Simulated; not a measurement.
# Collinear magnetic orders of 1 ML Ni on Pt(111), hcp site, 2 substrate layers

Wanted: the moments of 1 ML Ni on Pt(111), hcp site, 2 substrate layers and the energy of each order that was tried.

Main program and level: unnamed code; PBE; plane-wave spin-polarised DFT, collinear, PAW, self-consistent single point; PAW set soft_1.

## (1) Starting point

The cell holds 3 atoms: 2 Pt and 1 Ni. Its edges and angles: a = 2.773 Å, b = 2.773 Å, c = 18.346 Å, α = 90.0°, β = 90.0°, γ = 120.0°. pseudomorphic film on the measured substrate lattice, hard-sphere layer spacings, unrelaxed, 14 A of vacuum. Vacuum lies along c.

## (2) Start 1: ferro +

The first start has every moment pointing the same way.

The input, input.yaml:

```yaml
crystal:
  lattice:
    - [2.773131, 0.0, 0.0]
    - [-1.386566, 2.401602, 0.0]
    - [0.0, 0.0, 18.346421]
  atoms:
    - { symbol: Pt, position: [0.0, 0.0, 0.381546] }
    - { symbol: Pt, position: [0.666667, 0.333333, 0.504962] }
    - { symbol: Ni, position: [0.0, 0.0, 0.618454], spin: 1.0 }
magnetization:
  spin_polarized: true
kpoints:
  mp_grid: { grid: [16, 16, 1] }
hamiltonian:
  xc: pbe
  pseudopotentials: { kind: paw, paw: { folder: soft_1 } }
scf:
  occupations: { method: fermi_dirac, width: 0.1 }
  lower_state_search: "off"
checkpoint:
  write: ground.run
  compress: false
  write_wavefunctions: false
  write_every: 100000
```

On the command line:

```bash
$ dft run input.yaml --threads 4 --pin off --max-ram 8192MiB --backend cpu --events-out ev --progress --plain --runs-dir out
```

Numbers of over 12 decimals in the logs are rounded to 6 here.

The log of the run:

```text
Warning: the atoms were moved onto the symmetric positions of the space group found under crystal.symmetry.tolerance 1.0e-5 (fractional; no operation is sought that the atoms, as they stand in a round, miss by more than twice it, and no atom is moved by as much as it), and the run uses the moved positions. Before a round's move an operation carried an atom to 1.85e-6 Å from where it should land, the largest such dist [...]
Engine: dft, aarch64-unknown-linux-gnu
Pseudopotentials: kind: paw
Pseudopotential: Pt, paw, valence charge 18, recommended cutoff 420 eV (normal), soft_1/Pt.paw
Pseudopotential: Ni, paw, valence charge 18, recommended cutoff 420 eV (normal), soft_1/Ni.paw
Functional definition: PBE
  parameter kappa = 0.804
  parameter beta = 0.066725
  exchange = pbe_x(kappa = kappa, mu = beta*pi^2/3)
  correlation = pbe_c(beta = beta)
Crystal: 3 atoms, lattice volume = 122.186 Å³
Basis set: ecut = 420 eV, 2413 PW (Γ)
Bands: 33, of which v1, the nominal top of the filled ones, is band 27 counted from 1 (26 counted from 0)
Symmetry: 6 space group operations
Space group: P3m1 (ITA 156), of the structure as read, at distance tolerance 5.0e-5 Å
Magnetic group: BNS 156.49 (UNI 1279), of the structure as read, at distance tolerance 5.0e-5 Å
k-points: 30 of 256 (time reversal used)
Non-local potential: Pt, projectors of the file, l = 0: 3, l = 1: 2, l = 2: 2, l = 3: 1
Non-local potential: Ni, projectors of the file, l = 0: 3, l = 1: 2, l = 2: 3, l = 3: 1
PAW form: soft (Blöchl's): semilocal exchange-correlation on the pseudo side does not see the compensation charge
PAW one-centre angular grid: Pt, 590 points (default); XC on 64 Gauss nodes
PAW one-centre angular grid: Ni, 590 points (default); XC on 64 Gauss nodes
Initial density: superposition of atomic densities (neutral atoms: chi_scale 0, normalization atom)
Starting moments: Σ|m| = 1 μB on 1 of 3 sites
Initial wavefunctions: pseudopotential atomic-orbital guess
Functional: x = pbe(κ = 0.804, μ = 0.219515), c = pbe(β = 0.066725)
SCF iter   1: F=—  HF=-30892.464297 eV  |F-HF|=—  |Δ(HF+E_count)|=         —  Δρ=1.18e-1 (↑5.18e-2 ↓1.18e-1)  dr2=8.51e1  dr2_m=1.68e0  M=0.078 μB ∫|m|=0.108 μB  β_m=0.30  ethr=3.10e-3  ⟨swp⟩=8.0  Hψ=9164  notcnv=0
preconditioner: auto → LDOS  [metal: Δε(μ)=0.005 eV  Ē_g=7.427 eV  σ=0.100 eV  W_gap=0.01  n_scr=12 (ndim 8)  ℏωp=18.4 eV  f_vac=0.573  D(μ)=4.00/eV (n_scr^D=14)]
spin=Collinear: LDOS preconditioning applied to the charge; magnetization (m = ρ↑ − ρ↓) channel mixes plain (no charge-response kernel on spin).
SCF iter   2: F=—  HF=-30888.547754 eV  |F-HF|=—  |Δ(HF+E_count)|=    3.92e0  Δρ=4.44e-2 (↑3.33e-2 ↓4.44e-2)  dr2=5.38e0  dr2_m=4.24e-2  M=0.889 μB ∫|m|=0.927 μB  β_m=1.00  ethr=3.10e-3  ⟨swp⟩=3.1  Hψ=5037  notcnv=0  defer=11
SCF iter   3: F=—  HF=-30887.734993 eV  |F-HF|=—  |Δ(HF+E_count)|=   8.13e-1  Δρ=3.38e-2 (↑1.09e-2 ↓3.38e-2)  dr2=5.34e0  dr2_m=2.22e-1  M=0.593 μB ∫|m|=0.681 μB  β_m=0.30  ethr=3.10e-3  ⟨swp⟩=2.1  Hψ=4440  notcnv=0  defer=10
SCF iter   4: F=—  HF=-30887.979444 eV  |F-HF|=—  |Δ(HF+E_count)|=   2.44e-1  Δρ=7.89e-2 (↑1.83e-2 ↓7.89e-2)  dr2=2.45e1  dr2_m=1.21e0  M=1.578 μB ∫|m|=1.634 μB  β_m=1.00  ethr=3.10e-3  ⟨swp⟩=2.5  Hψ=2570  notcnv=0  defer=10
SCF iter   5: F=—  HF=-30887.471102 eV  |F-HF|=—  |Δ(HF+E_count)|=   5.08e-1  Δρ=2.58e-2 (↑2.58e-2 ↓1.09e-2)  dr2=4.03e0  dr2_m=6.75e-2  M=1.476 μB ∫|m|=1.562 μB  β_m=0.30  ethr=3.10e-3  ⟨swp⟩=2.0  Hψ=2619  notcnv=0  defer=10
SCF iter   6: F=—  HF=-30887.581879 eV  |F-HF|=—  |Δ(HF+E_count)|=   1.11e-1  Δρ=2.22e-2 (↑2.22e-2 ↓1.51e-2)  dr2=3.79e0  dr2_m=1.70e-2  M=1.517 μB ∫|m|=1.617 μB  β_m=1.00  ethr=3.10e-3  ⟨swp⟩=1.0  Hψ=2017  notcnv=0  defer=10
SCF iter   7: F=—  HF=-30887.624558 eV  |F-HF|=—  |Δ(HF+E_count)|=   4.27e-2  Δρ=3.17e-2 (↑1.12e-2 ↓3.17e-2)  dr2=1.51e0  dr2_m=5.04e-1  M=1.078 μB ∫|m|=1.212 μB  β_m=0.30  ethr=3.10e-3  ⟨swp⟩=2.0  Hψ=2216  notcnv=0  defer=10
SCF iter   8: F=—  HF=-30887.637604 eV  |F-HF|=—  |Δ(HF+E_count)|=   1.30e-2  Δρ=1.94e-2 (↑6.24e-3 ↓1.94e-2)  dr2=5.64e-1  dr2_m=1.81e-1  M=1.134 μB ∫|m|=1.264 μB  β_m=0.30  ethr=2.79e-3  ⟨swp⟩=1.1  Hψ=2466  notcnv=0  defer=11
SCF iter   9: F=—  HF=-30887.636876 eV  |F-HF|=—  |Δ(HF+E_count)|=   7.29e-4  Δρ=4.61e-3 (↑4.61e-3 ↓7.37e-4)  dr2=7.08e-2  dr2_m=6.91e-3  M=1.283 μB ∫|m|=1.409 μB  β_m=1.00  ethr=1.04e-3  ⟨swp⟩=1.9  Hψ=2815  notcnv=0  defer=11
SCF iter  10: F=—  HF=-30887.642431 eV  |F-HF|=—  |Δ(HF+E_count)|=   5.56e-3  Δρ=1.77e-3 (↑1.77e-3 ↓1.40e-3)  dr2=5.37e-4  dr2_m=2.77e-3  M=1.266 μB ∫|m|=1.399 μB  β_m=0.30  ethr=1.31e-4  ⟨swp⟩=1.9  Hψ=2276  notcnv=0  defer=11
[...]
spin-set hold released at iteration 11 (site moments contracting): the magnetisation degrees of freedom join the quasi-Newton model from the next iteration; the mixer history was flushed
SCF iter  12: F=—  HF=-30887.643963 eV  |F-HF|=—  |Δ(HF+E_count)|=   5.69e-4  Δρ=1.40e-3 (↑8.41e-4 ↓1.40e-3)  dr2=9.76e-4  dr2_m=1.39e-3  M=1.265 μB ∫|m|=1.403 μB  β_m=0.65  ethr=6.18e-7  ⟨swp⟩=1.2  Hψ=1981  notcnv=0  defer=11
SCF iter  13: F=—  HF=-30887.644529 eV  |F-HF|=—  |Δ(HF+E_count)|=   5.66e-4  Δρ=1.00e-3 (↑2.26e-4 ↓1.00e-3)  dr2=2.03e-3  dr2_m=4.09e-4  M=1.269 μB ∫|m|=1.408 μB  β_m=0.82  ethr=6.18e-7  ⟨swp⟩=2.1  Hψ=2423  notcnv=0  defer=11
SCF iter  14: F=—  HF=-30887.644752 eV  |F-HF|=—  |Δ(HF+E_count)|=   2.23e-4  Δρ=2.05e-4 (↑2.05e-4 ↓1.53e-4)  dr2=5.76e-5  dr2_m=2.37e-5  M=1.285 μB ∫|m|=1.427 μB  β_m=0.91  ethr=6.18e-7  ⟨swp⟩=2.5  Hψ=3303  notcnv=0  defer=11
SCF iter  15: F=—  HF=-30887.644776 eV  |F-HF|=—  |Δ(HF+E_count)|=   2.37e-5  Δρ=4.03e-4 (↑1.05e-4 ↓4.03e-4)  dr2=2.84e-4  dr2_m=5.64e-5  M=1.292 μB ∫|m|=1.436 μB  β_m=0.96  ethr=1.07e-7  ⟨swp⟩=2.9  Hψ=4149  notcnv=0  defer=14  recentre
SCF iter  16: F=—  HF=-30887.644772 eV  |F-HF|=—  |Δ(HF+E_count)|=   4.22e-6  Δρ=1.19e-4 (↑1.19e-4 ↓8.21e-5)  dr2=2.39e-5  dr2_m=8.87e-6  M=1.291 μB ∫|m|=1.435 μB  β_m=0.98  ethr=1.07e-7  ⟨swp⟩=2.1  Hψ=3015  notcnv=0  defer=14
SCF iter  17: F=—  HF=-30887.644782 eV  |F-HF|=—  |Δ(HF+E_count)|=   9.89e-6  Δρ=1.47e-4 (↑6.57e-5 ↓1.47e-4)  dr2=7.08e-5  dr2_m=2.60e-6  M=1.296 μB ∫|m|=1.441 μB  β_m=0.80  ethr=4.43e-8  ⟨swp⟩=2.4  Hψ=3642  notcnv=0  defer=14
SCF iter  18: F=—  HF=-30887.644777 eV  |F-HF|=—  |Δ(HF+E_count)|=   4.32e-6  Δρ=2.44e-5 (↑1.96e-5 ↓2.44e-5)  dr2=1.20e-6  dr2_m=3.45e-7  M=1.296 μB ∫|m|=1.441 μB  β_m=0.79  ethr=4.43e-8  ⟨swp⟩=2.0  Hψ=2847  notcnv=0  defer=14
SCF iter  19: F=—  HF=-30887.644778 eV  |F-HF|=—  |Δ(HF+E_count)|=   8.48e-7  Δρ=1.24e-5 (↑1.17e-5 ↓1.24e-5)  dr2=1.54e-6  dr2_m=2.90e-8  M=1.296 μB ∫|m|=1.441 μB  β_m=0.62  ethr=2.21e-9  ⟨swp⟩=2.8  Hψ=4196  notcnv=0  defer=14
SCF iter  20: F=—  HF=-30887.644778 eV  |F-HF|=—  |Δ(HF+E_count)|=   1.72e-7  Δρ=1.42e-5 (↑3.10e-6 ↓1.42e-5)  dr2=5.27e-7  dr2_m=4.18e-8  M=1.296 μB ∫|m|=1.441 μB  β_m=0.75  ethr=2.21e-9  ⟨swp⟩=2.0  Hψ=2864  notcnv=0  defer=14
SCF iter  21: F=-30887.644778 eV  HF=-30887.644778 eV  |F-HF|=6.11e-8  |Δ(HF+E_count)|=   3.80e-8  Δρ=4.85e-6 (↑1.76e-6 ↓4.85e-6)  dr2=6.99e-8  dr2_m=4.73e-9  M=1.296 μB ∫|m|=1.441 μB  ethr=1.85e-10  ⟨swp⟩=1.9  Hψ=4824  notcnv=0
SCF 1 converged in 21 iterations: F = -30887.644778 eV  dr2 = 6.99e-8
  greatest PAW one-centre occupation: 1.001 electrons in one spin orbital (limit 2), on the Ni atom at site 2 (counted from 0), in its partial waves of l = 1
SCF converged after 21 iterations
Magnetization: 1.2960 μB (27.6480 up, 26.3520 down)
Absolute magnetization: 1.4418 μB (∫|ρ↑−ρ↓|, with the PAW one-centre terms)
Spin contamination: 0.0659 ħ² per cell (⟨S²⟩ above its minimum at these occupations)
Per-site moments (μB) at R_I (Å): [(0.151451, 1.143913), (0.311280, 1.083459), (0.887044, 1.083459)]
Free energy (F): -30887.644778 eV
Harris-Foulkes:  -30887.644778 eV  (|F-HF|=6.11e-8)
Internal energy: -30887.456145 eV  (E = F + TS)
E sigma→0 (E₀):  -30887.550461 eV
Entropy (-TS):   -0.188633 eV (-62.878 meV/atom)
Fermi energy:    3.860933 eV
--- Per-component energies (eV) ---
  E_band       = -1479.534315
  E_kinetic    = 1527.439840
  E_local      = -58511.785878  (includes V_loc(G=0)·N_el)
  E_nonlocal   = 293.603151
  E_hartree    = 28566.857357
  E_xc         = -573.450446
  E_vxc        = -682.740323  (∫ρ·V_xc dr)
  E_paw        = -20627.645138  (= ΣΔE_a)
  E_vpaw       = -1239.800829  (= ΣTr[D̂ρ^β])
  E_aug_tail   = 0.003118  (compensation charges beyond the density's cutoff)
  E_ewald      = 18437.521852
  E_smearing   = -0.188633  (= −TS)
  E_closure    = 0.000000  (closes the sum)
  Σ components = -30887.644778   (vs F -30887.644778, Δ=0.00e0)
```

It took 9.5 s on 4 threads of Arm Neoverse V2, shared host; peak memory 0.46 GiB; 36 s of CPU time.

The column dr2 measures how far the density is from self-consistency, as an energy; F and HF (Harris–Foulkes) agree once it is small.

Site moment by atom:

```
atom  site moment (μB)
 Pt1             0.151
 Pt2             0.311
 Ni3             0.887
```

The run ends ferromagnetic, with moments up to 0.887 μB.

## (3) Run 2 (antiferro q=(0,1/2,0) +−)

Wavevectors q are in fractions of the reciprocal vectors of the first cell as typed.

Now an order with opposed moments, at the same cutoff and smearing.

This order needs a doubled cell of 6 atoms.

input.yaml, the sections that differ from step 2:

```yaml
crystal:
  lattice:
    - [2.773131, 0.0, 0.0]
    - [-2.773132, 4.803204, 0.0]
    - [0.0, 0.0, 18.346421]
  atoms:
    - { symbol: Pt, position: [0.0, 0.0, 0.381546] }
    - { symbol: Pt, position: [0.0, 0.5, 0.381546] }
    - { symbol: Pt, position: [0.666667, 0.1666665, 0.504962] }
    - { symbol: Pt, position: [0.666667, 0.6666665, 0.504962] }
    - { symbol: Ni, position: [0.0, 0.0, 0.618454], spin: 1.0 }
    - { symbol: Ni, position: [0.0, 0.5, 0.618454], spin: -1.0 }
kpoints:
  mp_grid: { grid: [16, 8, 1] }
# magnetization, hamiltonian, scf, checkpoint: as in step 2
```

The log of the run:

```text
[...]
Crystal: 6 atoms, lattice volume = 244.373 Å³
Basis set: ecut = 420 eV, 4805 PW (Γ)
Bands: 66, of which v1, the nominal top of the filled ones, is band 54 counted from 1 (53 counted from 0)
Symmetry: 2 space group operations
[...]
k-points: 41 of 128 (time reversal used)
[...]
Starting moments: Σ|m| = 2 μB on 2 of 6 sites
Starting magnetic order: antiferromagnet; a translation exchanges its spin sublattices: spin-degenerate at every k-point
[...]
SCF iter   1: F=—  HF=-61784.935376 eV  |F-HF|=—  |Δ(HF+E_count)|=         —  Δρ=9.07e-2 (↑9.07e-2 ↓9.07e-2)  dr2=1.69e2  dr2_m=3.31e0  M=0.000 μB ∫|m|=0.198 μB  β_m=0.30  ethr=3.10e-3  ⟨swp⟩=8.0  Hψ=11581  notcnv=0  defer=30
[...]
SCF iter  25: F=-61775.186396 eV  HF=-61775.186396 eV  |F-HF|=3.03e-9  |Δ(HF+E_count)|=  5.89e-10  Δρ=8.89e-7 (↑8.89e-7 ↓8.89e-7)  dr2=3.92e-9  dr2_m=5.29e-10  M=0.000 μB ∫|m|=1.363 μB  ethr=1.45e-11  ⟨swp⟩=1.0  Hψ=6747  notcnv=0
SCF 1 converged in 25 iterations: F = -61775.186396 eV  dr2 = 3.92e-9
[...]
SCF converged after 25 iterations
an eigenvalue changed by more than its tolerance at an iteration that met the thresholds in force, so the SCF went on 1 time: the last check found none over its tolerance
Magnetization: 0.0000 μB (54.0000 up, 54.0000 down)
Absolute magnetization: 1.3734 μB (∫|ρ↑−ρ↓|, with the PAW one-centre terms)
[...]
Per-site moments (μB) at R_I (Å): [(0.00264287, 1.143913), (-0.00264287, 1.143913), (0.032000, 1.083459), (-0.032000, 1.083459), (0.578710, 1.083459), (-0.578710, 1.083459)]
Free energy (F): -61775.186396 eV
[...]
Internal energy: -61774.738572 eV  (E = F + TS)
E sigma→0 (E₀):  -61774.962484 eV
Entropy (-TS):   -0.447824 eV (-74.637 meV/atom)
Fermi energy:    3.846320 eV
[...]
```

Elapsed: 29 s, on 4 threads; peak memory 1.1 GiB.

Site moment by atom:

```
atom  site moment (μB)
 Pt1             0.003
 Pt2            -0.003
 Pt3             0.032
 Pt4            -0.032
 Ni5             0.579
 Ni6            -0.579
```

The run ends antiferromagnetic, with moments up to 0.579 μB, 17.2 meV an atom above the first run in free energy.

## (4) Ranking

Lowest of the starts tried; no proof of the ground state. Ranking, by row:

```
             typed order        final state  order kept  energy over the lowest (meV an atom)  energy (meV a magnetic atom)  largest moment (μB)  net moment (μB a cell)  atoms
                 ferro +      ferromagnetic         yes                                     0                             0                0.887                   1.296      3
antiferro q=(0,1/2,0) +-  antiferromagnetic         yes                                 17.19                         51.58                0.579                       0      6
```

## (5) Outcome

```json
{
  "lowest state found": "ferromagnetic (typed ferro +)",
  "largest site moment in that state": "0.887 μB",
  "net moment a cell in that state": "1.3 μB",
  "next state": "antiferromagnetic, 51.6 meV a magnetic atom higher"
}
```

What this shows: Of the runs that finished, the ferromagnetic state from the start «ferro +» lies lowest, with moments up to 0.887 μB, 52 meV a magnetic atom below the next, an antiferromagnetic state. These are free energies at a smearing of 0.1 eV; extrapolated to zero width the step to the next state is 69.2 meV a magnetic atom.

To bear in mind: Only free energies at a smearing of 0.1 eV are compared; with states at the Fermi level the differences shift at zero width. Only 2 distinct collinear end states were compared; further patterns, canted and longer-period orders are not in the ranking. The self-consistent state leaves out spin–orbit coupling, though moments sit on 4d or 5d atoms. The program's own search for lower states was off in the run that this rests on.

[Logs and program files are shortened in this print: banners, set-up blocks, solver, clock and traceback lines can be left out without a mark of their own.]

[Logs are printed without paths, hosts, clocks, repeated set-up lines and the standing remarks that a program may print on its own settings, such as how far it seeks lower states.]

[Hosts, paths, dates, database ids (printed as entryN), source tags and the programs' standing remarks are cut or masked in the printed files.]

[Where a cell is said to come from a database of computed structures, the database is the Materials Project.]
